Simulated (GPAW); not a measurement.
# Near-edge structure at the Zn K edge of zinc-blende (ZnS)₁₋ₓ(ZnSe)ₓ at x = 1

What does the Zn K edge look like in zinc-blende (ZnS)₁₋ₓ(ZnSe)ₓ at x = 1?

Main program and level: GPAW 26.7.0; X-ray absorption from dipole matrix elements to empty bands, plane-wave PAW LDA.

Report form: the programs' logs are mostly left out.

### Step 1. The starting structure

The structure is cubic, space group F-43m (No. 216). Conventional cell: a = 5.668 Å, b = 5.668 Å, c = 5.668 Å, α = 90.00°, β = 90.00°, γ = 90.00°. Zn has 4 Se at 2.45 Å nearest. Nearest to Se lie 4 Zn at 2.45 Å. 16-atom zinc-blende cell, 8 of 8 S sites taken by Se at random, lattice constants typed for the ends and interpolated (Vegard). Farther neighbours and most contacts between anions are not listed.

Structure file:

```xyz
16
Lattice="0.0000 5.6680 5.6680 5.6680 0.0000 5.6680 5.6680 5.6680 0.0000" Properties=species:S:1:pos:R:3 pbc="T T T"
Zn    0.0000    0.0000    0.0000
Se    1.4170    1.4170    1.4170
Zn    2.8340    2.8340    0.0000
Se    4.2510    4.2510    1.4170
Zn    2.8340    0.0000    2.8340
Se    4.2510    1.4170    4.2510
Zn    5.6680    2.8340    2.8340
Se    7.0850    4.2510    4.2510
Zn    0.0000    2.8340    2.8340
Se    1.4170    4.2510    4.2510
Zn    2.8340    5.6680    2.8340
Se    4.2510    7.0850    4.2510
Zn    8.5020    8.5020    5.6680
Se    4.2510    4.2510    7.0850
Zn    5.6680    5.6680    5.6680
Se    7.0850    7.0850    7.0850
```

### Step 2. The field without a hole

The ground state comes first: it tells whether the system has a gap, which decides how the excited electron is treated.

Input file scf.py:

```python
import numpy as np
from ase import Atoms
from ase.parallel import parprint, paropen
from gpaw import GPAW, PW, FermiDirac, Mixer, MixerDif, setup_paths
from gpaw.test import gen
setup_paths.insert(0, '.')
gen('Zn', name='nch1s', xcname='LDA', corehole=(1, 0, 0), write_xml=True)
from gpaw.mpi import world
world.barrier()

atoms = Atoms('ZnSeZnSeZnSeZnSeZnSeZnSeZnSeZnSe',
    cell=[[0, 5.668, 5.668],
     [5.668, 0, 5.668],
     [5.668, 5.668, 0]],
    scaled_positions=[[0, 0, 0],
     [0.125, 0.125, 0.125],
     [0, 0, 0.5],
     [0.125, 0.125, 0.625],
     [0, 0.5, 0],
     [0.125, 0.625, 0.125],
     [0, 0.5, 0.5],
     [0.125, 0.625, 0.625],
     [0.5, 0, 0],
     [0.625, 0.125, 0.125],
     [0.5, 0, 0.5],
     [0.625, 0.125, 0.625],
     [0.5, 0.5, 1],
     [0.625, 0.625, 0.125],
     [0.5, 0.5, 0.5],
     [0.625, 0.625, 0.625]],
    pbc=True)
atoms.calc = calc = GPAW(legacy_gpaw=True, mode=PW(400, force_complex_dtype=True), xc='LDA', setups={0: 'nch1s'},
    kpts={'size': (4, 4, 4), 'gamma': True}, occupations=FermiDirac(0.05),
    charge=0, mixer=Mixer(0.1, 5, 50), maxiter=150,
    convergence={'density': 0.0001, 'eigenstates': 1e-6}, txt='scf.txt')
energy = atoms.get_potential_energy() + calc.get_reference_energy()
ef = calc.get_fermi_level()
out = dict(energy=energy, fermi=ef, forces=atoms.get_forces().tolist())
parprint(f'all-electron energy {energy:.4f} eV, Fermi level {ef:.4f} eV')
ev = np.array([[calc.get_eigenvalues(k, s) for k in range(len(calc.get_ibz_k_points()))] for s in range(calc.get_number_of_spins())])
out['homo'], out['lumo'], out['counts'] = ev[ev < ef].max(), ev[ev > ef].min(), sorted(set((ev < ef).sum((0, 2)).tolist()))
out['filled'] = (ev[:, 0] < ef).sum(1).tolist()
import json
with paropen('out.json', 'w') as f:
    json.dump(out, f)
```

Launch:

```sh
$ OMP_NUM_THREADS=1 mpirun -n 4 gpaw python scf.py
```

Wall time 38 s (4 MPI ranks of Intel Xeon at 2.60GHz (Ice Lake), shared host); peak memory 0.36 GiB; 2.5 min of CPU time.

The mesh shows a gap of 1.04 eV. The excited electron is kept all the same, so that all members of the series, with or without a gap, are treated alike.

### Step 3. Reference energy of the cell

The photon energy needs a difference of total energies, so the cell and mesh of the coming hole run are first run without a hole.

Changes to scf.py since step 2:

```diff
@@ -26,3 +26,3 @@
      [0.625, 0.125, 0.625],
-     [0.5, 0.5, 1],
+     [0.5, 0.5, 0],
      [0.625, 0.625, 0.125],
@@ -32,3 +32,3 @@
 atoms.calc = calc = GPAW(legacy_gpaw=True, mode=PW(400, force_complex_dtype=True), xc='LDA', setups={0: 'nch1s'},
-    kpts={'size': (4, 4, 4), 'gamma': True}, occupations=FermiDirac(0.05),
+    kpts={'size': (3, 3, 3), 'gamma': True}, occupations=FermiDirac(0.02),
     charge=0, mixer=Mixer(0.1, 5, 50), maxiter=150,
```

It took 24 s on 4 MPI ranks; peak memory 0.35 GiB.

Reference energy: -918499.696 eV with the cores included.

### Step 4. Spectrum with XCH, Zn atom 1

The holes are 8.0 Å apart. In GPAW the data set carries the hole's charge, so charge=0 means a charged cell and charge=-1 a neutral one. The excited electron is kept in the cell, where it fills the lowest empty states and screens the hole. After the field has converged, empty bands are computed with the density fixed and the dipole matrix elements are summed.

The absorber has 4 Se at 2.45 Å (tetrahedral).

Input file xas.py:

```python
import numpy as np
from ase import Atoms
from ase.parallel import parprint, paropen
from gpaw import GPAW, PW, FermiDirac, Mixer, MixerDif, setup_paths
from gpaw.test import gen
setup_paths.insert(0, '.')
gen('Zn', name='fch1s', xcname='LDA', corehole=(1, 0, 1), write_xml=True)
from gpaw.mpi import world
world.barrier()

atoms = Atoms('ZnSeZnSeZnSeZnSeZnSeZnSeZnSeZnSe',
    cell=[[0, 5.668, 5.668],
     [5.668, 0, 5.668],
     [5.668, 5.668, 0]],
    scaled_positions=[[0, 0, 0],
     [0.125, 0.125, 0.125],
     [0, 0, 0.5],
     [0.125, 0.125, 0.625],
     [0, 0.5, 0],
     [0.125, 0.625, 0.125],
     [0, 0.5, 0.5],
     [0.125, 0.625, 0.625],
     [0.5, 0, 0],
     [0.625, 0.125, 0.125],
     [0.5, 0, 0.5],
     [0.625, 0.125, 0.625],
     [0.5, 0.5, 0],
     [0.625, 0.625, 0.125],
     [0.5, 0.5, 0.5],
     [0.625, 0.625, 0.625]],
    pbc=True)
atoms.calc = calc = GPAW(legacy_gpaw=True, mode=PW(400, force_complex_dtype=True), xc='LDA', setups={0: 'fch1s'},
    kpts={'size': (3, 3, 3), 'gamma': True}, occupations=FermiDirac(0.04),
    charge=-1, mixer=Mixer(0.1, 5, 50), maxiter=150,
    convergence={'density': 0.0001, 'eigenstates': 1e-6}, txt='scf.txt')
energy = atoms.get_potential_energy() + calc.get_reference_energy()
ef = calc.get_fermi_level()
out = dict(energy=energy, fermi=ef, forces=atoms.get_forces().tolist())
parprint(f'all-electron energy {energy:.4f} eV, Fermi level {ef:.4f} eV')
ev = np.array([[calc.get_eigenvalues(k, s) for k in range(len(calc.get_ibz_k_points()))] for s in range(calc.get_number_of_spins())])
out['homo'], out['lumo'], out['counts'] = ev[ev < ef].max(), ev[ev > ef].min(), sorted(set((ev < ef).sum((0, 2)).tolist()))
out['filled'] = (ev[:, 0] < ef).sum(1).tolist()

from ase.units import Ha
from gpaw.xas import dipole_matrix_elements
nb = int(calc.get_number_of_electrons() / 2) + 186
top, nb = nb, nb + 8 + nb // 12
nscf = calc.fixed_density(kpts={'size': (4, 4, 4), 'gamma': True}, nbands=nb,
    convergence={'bands': top, 'eigenstates': 5e-3}, maxiter=60, txt='nscf.txt')
cell = atoms.cell.array
ops = [cell.T @ U.T @ np.linalg.inv(cell.T) for U in nscf.wfs.kd.symmetry.op_scc]
filled = [72]  # bands filled in the ground state, by spin
E = np.arange(-6, 30, 0.1)
fwhm = np.interp(E, [4, 25], [1.67, 3.5])
Y, X, zero, highest = 0, 0, 1e9, 1e9
for spin in range(nscf.get_number_of_spins()):
    wfs = nscf.wfs
    mine = wfs.bd.get_slice()  # this rank's bands
    A = dipole_matrix_elements(wfs.setups[0])
    eps = np.zeros((wfs.kd.nibzkpts, nb))
    d = np.zeros((3, A.shape[1], wfs.kd.nibzkpts, nb), complex)
    for kpt in wfs.kpt_u:
        if kpt.s == spin and 0 in kpt.P_ani:
            eps[kpt.k, mine] = kpt.eps_n * Ha
            d[:, :, kpt.k, mine] = (kpt.weight * wfs.nspins / 2) ** 0.5 * np.inner(A, kpt.P_ani[0])
    world.sum(eps)
    world.sum(d)
    T = np.einsum('amkn,bmkn->abkn', d, d.conj()).real
    T = sum(np.einsum('ai,ijkn,bj->abkn', R, T, R) for R in ops) / len(ops)
    empty = np.ones_like(eps, bool) & (np.arange(nb) >= filled[spin])
    zero, highest = min(zero, eps[empty].min()), min(highest, eps[:, top - 1].min())
    lines = [(eps, T, empty)] if spin == 0 else lines + [(eps, T, empty)]
for eps, T, empty in lines:
    f = np.einsum('aakn->akn', T).reshape(3, -1)
    x = eps.ravel() - zero
    w = np.interp(x, E, fwhm) / 2.35482
    g = np.exp(-0.5 * ((E[:, None] - x) / w) ** 2) / (w * (2 * np.pi) ** 0.5)
    Y = Y + (f * empty.ravel()) @ g.T
    X = X + (f * ~empty.ravel()) @ g.T
out.update(E=E.round(2).tolist(), xas=Y.tolist(), xes=X.tolist(), zero=zero, valid=highest - zero, nk=len(eps), nb=nb)
for i in range(0, len(E), 10):
    parprint(f'{E[i]:7.2f}', *(f'{v:10.3e}' for v in Y[:, i]))
import json
with paropen('out.json', 'w') as f:
    json.dump(out, f)
```

Launch:

```sh
$ OMP_NUM_THREADS=1 mpirun -n 4 gpaw python xas.py
```

Elapsed: 88 s, on 4 MPI ranks; peak memory 0.54 GiB; 5.9 min of CPU time.

The Zn K spectrum, Zn atom 1, excited-electron core hole (neutral cell) (energy from the bottom of the conduction band, which holds the excited electron; intensity scaled to a mean of 1 over the first 20 eV):

```tsv
E (eV)	intensity
-2.0	0.00
-1.4	0.00
-0.8	0.00
-0.2	0.01
0.4	0.05
1.0	0.15
1.6	0.37
2.2	0.69
2.8	0.99
3.4	1.19
4.0	1.48
4.6	1.90
5.2	2.08
5.8	1.79
6.4	1.32
7.0	1.02
7.6	0.95
8.2	1.00
8.8	1.03
9.4	0.98
10.0	0.89
10.6	0.88
11.2	0.99
11.8	1.15
12.4	1.27
13.0	1.28
13.6	1.19
14.2	1.06
14.8	0.94
15.4	0.83
16.0	0.76
16.6	0.74
17.2	0.77
17.8	0.82
18.4	0.85
19.0	0.82
19.6	0.77
20.2	0.73
20.8	0.73
21.4	0.76
22.0	0.80
22.6	0.82
23.2	0.83
23.8	0.83
24.4	0.83
25.0	0.84
25.6	0.85
26.2	0.87
26.8	0.89
27.4	0.89
28.0	0.89
28.6	0.89
```

Main maxima below 28 eV (height): 5.2 eV (2.08), 8.8 eV (1.03), 12.8 eV (1.29) and 18.4 eV (0.85). A K edge sees empty p states on the absorber.

The total-energy difference is 9673.07 eV. One term is added: -30.82 eV, since the hole is spin-paired here and a spin-polarised one costs that much less in the free atom (computed apart). The photon energy is then 9642.25 eV. The tabulated edge of the element is 9659 eV. The functional leaves an error in such absolute values: in the free atom LDA prices this hole 19.1 eV below PBE (computed apart), and PBE is itself good to a few eV.

### Step 5. Outcome

```
absorber and edge                               : Zn K, atom 1 of the ground-state input (counted from 1)
surroundings                                    : 4 Se at 2.45 Å (tetrahedral)
highest intensity below 24 eV                   : 5.2 eV above the zero, height 2.08
photon energy of the zero, with the added terms : 9642.2 eV (raw 9673.1 eV; LDA puts this hole about 19 eV below PBE, itself good to a few eV)
```

What this shows: The Zn K edge of atom 1, with 4 Se at 2.45 Å (tetrahedral), has its highest intensity of the first 24 eV at 5.2 eV above the zero, near 9647 eV in photon energy (LDA puts this hole about 19 eV below PBE, itself good to a few eV), 2.1 times the mean level of the first 20 eV (Gaussian full width 1.67 eV up to 4 eV, rising linearly to 3.5 eV at 25 eV). The script folds with a Gaussian, whereas the core hole's own line is a Lorentzian, so the onset is too steep and the first peak too high. Lifetime broadening is put in by hand, and intensities beyond about 20 eV depend on it and on the partial waves.

[Logs are printed without paths, hosts, clocks, repeated set-up lines and the standing remarks that a program may print on its own settings, such as how far it seeks lower states.]

[Hosts, paths, dates, database ids (printed as entryN), source tags and the programs' standing remarks are cut or masked in the printed files.]

[Lists of maxima count a maximum above −3 eV only where it reaches 4 % of the highest in the window and stands out from its surroundings by 2 % of it (1.5 % where it reaches 55 %); shoulders and weaker maxima are passed over, and of the rest the first, up to two pre-edge ones and the few strongest are named.]
